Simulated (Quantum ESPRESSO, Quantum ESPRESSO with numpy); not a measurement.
# Band extrema and thermoelectric coefficients of KMgBr3 (invented, perovskite type), part 5 of 6

Wanted: the gap, valleys, effective masses and constant-relaxation-time transport of KMgBr3 (invented, perovskite type).

Quantum ESPRESSO 7.5; DFT PBE, scalar-relativistic, plane waves, GBRV ultrasoft pseudopotentials.

So far, gap on the ground-state mesh (eV): step 2 (a first look on a coarse mesh) 2.65; step 3 (relaxing cell and atoms, occupations fixed, SCF threshold …) 2.66. The relaxed cell has a = 5.354 Å (conventional setting).

## (7) Curvature at the band edges

Central differences along 13 directions give the curvature at each extremum. Two step lengths are used, which the caption names.

File bands.in:

```
&CONTROL
  verbosity = 'high'
  calculation = 'bands'
  prefix      = 'x'
  outdir      = './tmp'
  pseudo_dir  = './pseudo'
/
&SYSTEM
  nbnd = 31
  ibrav       = 0
  nat         = 5
  ntyp        = 3
  ecutwfc     = 45.0
  ecutrho     = 270.0
  occupations = 'fixed'
/
&ELECTRONS
  diago_full_acc = .true.
  diago_thr_init = 1.0d-9
  conv_thr         = 1.0d-12
  mixing_beta      = 0.7
  electron_maxstep = 100
/
ATOMIC_SPECIES
 K      39.0983  K.upf
 Mg     24.3050  Mg.upf
 Br     79.9040  Br.upf
CELL_PARAMETERS angstrom
     5.354254915    0.000000000    0.000000000
     0.000000000    5.354254915    0.000000000
     0.000000000    0.000000000    5.354254915
ATOMIC_POSITIONS crystal
 K      0.000000000   0.000000000   0.000000000
 Mg     0.500000000   0.500000000   0.500000000
 Br     0.500000000   0.500000000   0.000000000
 Br     0.500000000   0.000000000   0.500000000
 Br     0.000000000   0.500000000   0.500000000
K_POINTS crystal
 159
   0.000000000  0.000000000  0.000000000 1
   0.006817249  0.000000000  0.000000000 1
   0.000000000  0.006817249  0.000000000 1
   0.000000000  0.000000000  0.006817249 1
   0.004820523  0.004820523  0.000000000 1
   0.004820523 -0.004820523  0.000000000 1
   0.004820523  0.000000000  0.004820523 1
   0.004820523  0.000000000 -0.004820523 1
      [... 151 more points cut here ...]
```

Run with:

```console
OMP_NUM_THREADS=1 mpirun -n 4 pw.x -nk 4 -in bands.in > bands.out
```

What it wrote:

```text
[banner, memory and clock lines left out]
Program PWSCF v.7.5

     Atomic positions and unit cell read from directory:
     ./tmp/x.save/

     Message from routine setup:
     using ibrav=0 with symmetry is DISCOURAGED, use correct ibrav instead

     G-vector sticks info

     bravais-lattice index     =            0
     lattice parameter (alat)  =      10.1181  a.u.
     unit-cell volume          =    1035.8425 (a.u.)^3
     number of atoms/cell      =            5
     number of atomic types    =            3
     number of electrons       =        40.00
     number of Kohn-Sham states=           31
     kinetic-energy cutoff     =      45.0000  Ry
     charge density cutoff     =     270.0000  Ry
     Exchange-correlation=  SLA  PW   PBX  PBC
                           (   1   4   3   4   0   0   0)

     celldm(1)=  10.118075  celldm(2)=   0.000000  celldm(3)=   0.000000
     celldm(4)=   0.000000  celldm(5)=   0.000000  celldm(6)=   0.000000

     crystal axes: (cart. coord. in units of alat)
               a(1) = (   1.000000   0.000000   0.000000 )
               a(2) = (   0.000000   1.000000   0.000000 )
               a(3) = (   0.000000   0.000000   1.000000 )

     reciprocal axes: (cart. coord. in units 2 pi/alat)
               b(1) = (  1.000000  0.000000  0.000000 )
               b(2) = (  0.000000  1.000000  0.000000 )
               b(3) = (  0.000000  0.000000  1.000000 )

     PseudoPot. # 1 for K  read from file:
     ./pseudo/K.upf
     Pseudo is Ultrasoft + core correction, Zval =  9.0
     Using radial grid of  841 points,  6 beta functions with:
                l(1) =   0
                l(2) =   0
                l(3) =   1
                l(4) =   1
                l(5) =   2
                l(6) =   2
     Q(r) pseudized with  6 coefficients,  rinner =    1.500   1.500   1.500
                                                       1.500   1.500

     PseudoPot. # 2 for Mg read from file:
     ./pseudo/Mg.upf
     Pseudo is Ultrasoft, Zval = 10.0
     Using radial grid of  821 points,  7 beta functions with:
                l(1) =   0
                l(2) =   0
                l(3) =   0
                l(4) =   1
                l(5) =   1
                l(6) =   2
                l(7) =   2
     Q(r) pseudized with  8 coefficients,  rinner =    1.200   1.200   1.200
                                                       1.200   1.200

     PseudoPot. # 3 for Br read from file:
     ./pseudo/Br.upf
     Pseudo is Ultrasoft + core correction, Zval =  7.0
     Using radial grid of  879 points,  6 beta functions with:
                l(1) =   0
                l(2) =   0
                l(3) =   1
                l(4) =   1
                l(5) =   2
                l(6) =   2
     Q(r) pseudized with  8 coefficients,  rinner =    1.100   1.100   1.100
                                                       1.100   1.100

     atomic species   valence    mass     pseudopotential
     K                 9.00    39.09830     K ( 1.00)
     Mg               10.00    24.30500     Mg( 1.00)
     Br                7.00    79.90400     Br( 1.00)

     48 Sym. Ops., with inversion, found

   Cartesian axes

     site n.     atom                  positions (alat units)
         1        K      tau(   1) = (   0.0000000   0.0000000   0.0000000  )
         2        Mg     tau(   2) = (   0.5000000   0.5000000   0.5000000  )
         3        Br     tau(   3) = (   0.5000000   0.5000000   0.0000000  )
         4        Br     tau(   4) = (   0.5000000   0.0000000   0.5000000  )
         5        Br     tau(   5) = (   0.0000000   0.5000000   0.5000000  )

   Crystallographic axes

     site n.     atom                  positions (cryst. coord.)
         1        K      tau(   1) = (  0.0000000  0.0000000  0.0000000  )
         2        Mg     tau(   2) = (  0.5000000  0.5000000  0.5000000  )
         3        Br     tau(   3) = (  0.5000000  0.5000000  0.0000000  )
         4        Br     tau(   4) = (  0.5000000  0.0000000  0.5000000  )
         5        Br     tau(   5) = (  0.0000000  0.5000000  0.5000000  )

     number of k points=   159
                       cart. coord. in units 2pi/alat
        k(    1) = (   0.0000000   0.0000000   0.0000000), wk =   0.0125786
        k(    2) = (   0.0068172   0.0000000   0.0000000), wk =   0.0125786
        k(    3) = (   0.0000000   0.0068172   0.0000000), wk =   0.0125786
        k(    4) = (   0.0000000   0.0000000   0.0068172), wk =   0.0125786
        k(    5) = (   0.0048205   0.0048205   0.0000000), wk =   0.0125786
        k(    6) = (   0.0048205  -0.0048205   0.0000000), wk =   0.0125786
        [...]

                       cryst. coord.
        k(    1) = (   0.0000000   0.0000000   0.0000000), wk =   0.0125786
        k(    2) = (   0.0068172   0.0000000   0.0000000), wk =   0.0125786
        k(    3) = (   0.0000000   0.0068172   0.0000000), wk =   0.0125786
        k(    4) = (   0.0000000   0.0000000   0.0068172), wk =   0.0125786
        k(    5) = (   0.0048205   0.0048205   0.0000000), wk =   0.0125786
        k(    6) = (   0.0048205  -0.0048205   0.0000000), wk =   0.0125786
        [...]

     Dense  grid:    77605 G-vectors     FFT dimensions: (  54,  54,  54)

     Smooth grid:    42211 G-vectors     FFT dimensions: (  45,  45,  45)

     Dynamical RAM for                 wfc:       2.50 MB

     Dynamical RAM for     wfc (w. buffer):       2.50 MB

     Dynamical RAM for           str. fact:       3.55 MB

     Dynamical RAM for           local pot:       0.00 MB

     Dynamical RAM for          nlocal pot:       7.33 MB

     Dynamical RAM for                qrad:       5.28 MB

     Dynamical RAM for          rho,v,vnew:       7.16 MB

     Dynamical RAM for           G-vectors:       4.76 MB

     Dynamical RAM for          h,s,v(r/c):       0.18 MB

     Dynamical RAM for          <psi|beta>:       0.04 MB

     Dynamical RAM for                 psi:       5.00 MB

     Dynamical RAM for                hpsi:       5.00 MB

     Dynamical RAM for                spsi:       5.00 MB

     Dynamical RAM for      wfcinit/wfcrot:       5.02 MB

     Dynamical RAM for           addusdens:      62.46 MB

     The potential is recalculated from file :
     ./tmp/x.save/charge-density

     Starting wfcs are   25 randomized atomic wfcs +    6 random wfcs

     Band Structure Calculation
     Davidson diagonalization with overlap

     Computing kpt #:     1  of    40 on this pool

     Computing kpt #:     2  of    40 on this pool
     c_bands:  1 eigenvalues not converged

     Computing kpt #:     3  of    40 on this pool
     c_bands:  1 eigenvalues not converged

     Computing kpt #:     4  of    40 on this pool
     c_bands:  1 eigenvalues not converged

     Computing kpt #:     5  of    40 on this pool
     c_bands:  1 eigenvalues not converged

     Computing kpt #:     6  of    40 on this pool

     Computing kpt #:     7  of    40 on this pool

     Computing kpt #:     8  of    40 on this pool

     Computing kpt #:     9  of    40 on this pool
     c_bands:  1 eigenvalues not converged

     Computing kpt #:    10  of    40 on this pool
     c_bands:  1 eigenvalues not converged

     Computing kpt #:    11  of    40 on this pool

     Computing kpt #:    12  of    40 on this pool

     Computing kpt #:    13  of    40 on this pool

     Computing kpt #:    14  of    40 on this pool

     Computing kpt #:    15  of    40 on this pool
     c_bands:  1 eigenvalues not converged

     Computing kpt #:    16  of    40 on this pool
     c_bands:  1 eigenvalues not converged

[...]
c_bands:  1 eigenvalues not converged

[...]
c_bands:  1 eigenvalues not converged

[...]
c_bands:  1 eigenvalues not converged

[...]
c_bands:  1 eigenvalues not converged

     Computing kpt #:    33  of    40 on this pool
     c_bands:  1 eigenvalues not converged

     Computing kpt #:    34  of    40 on this pool
     c_bands:  1 eigenvalues not converged

     Computing kpt #:    35  of    40 on this pool
     c_bands:  1 eigenvalues not converged

     Computing kpt #:    36  of    40 on this pool
     c_bands:  1 eigenvalues not converged

     Computing kpt #:    37  of    40 on this pool

     Computing kpt #:    38  of    40 on this pool
     c_bands:  1 eigenvalues not converged

     Computing kpt #:    39  of    40 on this pool
     c_bands:  1 eigenvalues not converged

     Computing kpt #:    40  of    40 on this pool
     c_bands:  1 eigenvalues not converged

     ethr =  1.00E-09,  avg # of iterations = 95.0

     End of band structure calculation

          k = 0.0000 0.0000 0.0000 (  5257 PWs)   bands (ev):

   -72.7228 -39.4850 -39.4850 -39.4850 -26.4681 -11.3460 -10.6397 -10.6397
    -9.9305  -9.9305  -9.9305  -0.6190  -0.6190  -0.6190   1.5927   1.5927
     1.5927   1.8869   1.8869   1.8869   5.0241   6.6680   8.5445   8.5445
     8.9397   8.9397   8.9397  11.8227  11.8227  11.8227  13.6273

          k = 0.0068 0.0000 0.0000 (  5257 PWs)   bands (ev):

   -72.7228 -39.4850 -39.4850 -39.4850 -26.4681 -11.3459 -10.6398 -10.6397
    -9.9305  -9.9305  -9.9305  -0.6189  -0.6189  -0.6189   1.5926   1.5926
     1.5926   1.8863   1.8868   1.8868   5.0250   6.6686   8.5448   8.5450
     8.9399   8.9402   8.9402  11.8221  11.8230  11.8230  13.6250

          k = 0.0000 0.0068 0.0000 (  5257 PWs)   bands (ev):

   -72.7228 -39.4850 -39.4850 -39.4850 -26.4681 -11.3459 -10.6398 -10.6397
    -9.9305  -9.9305  -9.9305  -0.6189  -0.6189  -0.6189   1.5926   1.5926
     1.5926   1.8863   1.8868   1.8868   5.0250   6.6686   8.5448   8.5450
     8.9399   8.9402   8.9402  11.8221  11.8230  11.8230  13.6250

          k = 0.0000 0.0000 0.0068 (  5257 PWs)   bands (ev):

   -72.7228 -39.4850 -39.4850 -39.4850 -26.4681 -11.3459 -10.6398 -10.6397
    -9.9305  -9.9305  -9.9305  -0.6189  -0.6189  -0.6189   1.5926   1.5926
     1.5926   1.8863   1.8868   1.8868   5.0250   6.6686   8.5448   8.5450
     8.9399   8.9402   8.9402  11.8221  11.8230  11.8230  13.6245

     [... levels at further points cut ...]
          k = 0.0148-0.0148-0.0148 (  5287 PWs)   bands (ev):

   -72.7228 -39.4850 -39.4850 -39.4850 -26.4681 -11.3451 -10.6403 -10.6403
    -9.9304  -9.9304  -9.9304  -0.6222  -0.6156  -0.6156   1.5896   1.5896
     1.5941   1.8759   1.8861   1.8861   5.0368   6.6759   8.5501   8.5501
     8.9447   8.9461   8.9461  11.8156  11.8253  11.8253  13.6054

     XML data file, pseudopotentials, collected wavefunctions
```

Wall time 3 min (4 MPI ranks of Intel Xeon Platinum 8488C (Sapphire Rapids), shared host); peak memory 0.13 GiB.

This step gave:

```
gap                             : 2.665 eV
least direct gap at the extrema : 3.137 eV
```

Principal masses from central differences at 0.008 and 0.03 1/Å; none where several bands meet, where no mass tensor could be fitted or where the gap at the point is too small for a parabola; 0.04 and 0.08 1/Å away from Γ, extrapolated to zero step, since the plane-wave count jumps with k. Band extrema:

| band | point | k1 | k2 | k3 | valleys in the zone | degeneracy | E - E_VBM (eV) | direct gap there (eV) | m1 (m_e) | m2 (m_e) | m3 (m_e) | DOS mass of one valley (m_e) | conductivity mass (m_e) | non-parabolicity (1/eV) |
| --- | --- | --- | --- | --- | --- | --- | --- | --- | --- | --- | --- | --- | --- | --- |
| conduction | Γ | 0 | 0 | 0 | 1 | 1 | 2.665 | 3.137 | 0.27 | 0.27 | 0.27 | 0.27 | 0.27 | - |
| valence | R | -0.5 | -0.5 | -0.5 | 1 | 3 | 0 | 5.343 | - | - | - | - | - | - |
| valence | Γ | 0 | 0 | 0 | 1 | 3 | -0.4725 | 3.137 | - | - | - | - | - | - |

Cartesian directions of the cell. Directional masses, by row:

| band | point | branch from the edge | offset from the edge (eV) | m along 100 (m_e) | m along 010 (m_e) | m along 001 (m_e) | m along 110 (m_e) | m along 101 (m_e) | m along 011 (m_e) | m along 111 (m_e) |
| --- | --- | --- | --- | --- | --- | --- | --- | --- | --- | --- |
| conduction | Γ | 1 | 0 | 0.27 | 0.27 | 0.27 | 0.27 | 0.27 | 0.27 | 0.27 |
| valence | R | 1 | 0 | 27 | 27 | 27 | 2.32 | 2.32 | 2.32 | 1.78 |
| valence | R | 2 | 0 | 0.718 | 0.718 | 0.718 | 1 | 1 | 1 | 0.886 |
| valence | R | 3 | 0 | 0.718 | 0.718 | 0.718 | 0.719 | 0.719 | 0.719 | 0.886 |
| valence | Γ | 1 | 0 | 1.9 | 1.9 | 1.9 | 8.04 | 8.04 | 8.04 | 3.92 |
| valence | Γ | 2 | 0 | 1.9 | 1.9 | 1.9 | 1.89 | 1.89 | 1.89 | 3.92 |
| valence | Γ | 3 | 0 | 0.37 | 0.37 | 0.37 | 0.322 | 0.322 | 0.322 | 0.308 |

The band alignment (eV, zero at the valence-band maximum):

|  | energy (eV) |
| --- | --- |
| conduction Γ | 2.67 |
| valence R | 0.00 |
| valence R | 0.00 |
| valence R | 0.00 |
| valence Γ | -0.47 |
| valence Γ | -0.47 |
| valence Γ | -0.47 |

The refined gap is 2.665 eV, within a few meV of the value on the ground-state mesh. The valence top is threefold here, which spin–orbit coupling would split.

## (8) Transport from the interpolated bands

The bands are interpolated by star functions and summed on a fine mesh. With rigid bands and one relaxation time τ, the Seebeck coefficient is free of τ and the conductivities scale with it.

This step: DFT PBE, scalar-relativistic, plane waves, GBRV ultrasoft pseudopotentials (Quantum ESPRESSO with numpy post-processing).

Numbers from this step:

| Property | Result |
| --- | --- |
| hole density-of-states mass at 300 K | 6.07 m_e, all valleys |
| electron density-of-states mass at 300 K | 0.268 m_e, all valleys; rough where light |
| gap used | 2.665 eV |

(Part 5 of 6 ends here.)

[Launcher and loader lines and one remark on files are left out of these logs.]

[Logs are printed without paths, hosts, clocks, repeated set-up lines and the standing remarks that a program may print on its own settings, such as how far it seeks lower states.]

[Hosts, paths, dates, database ids (printed as entryN), source tags and the programs' standing remarks are cut or masked in the printed files.]
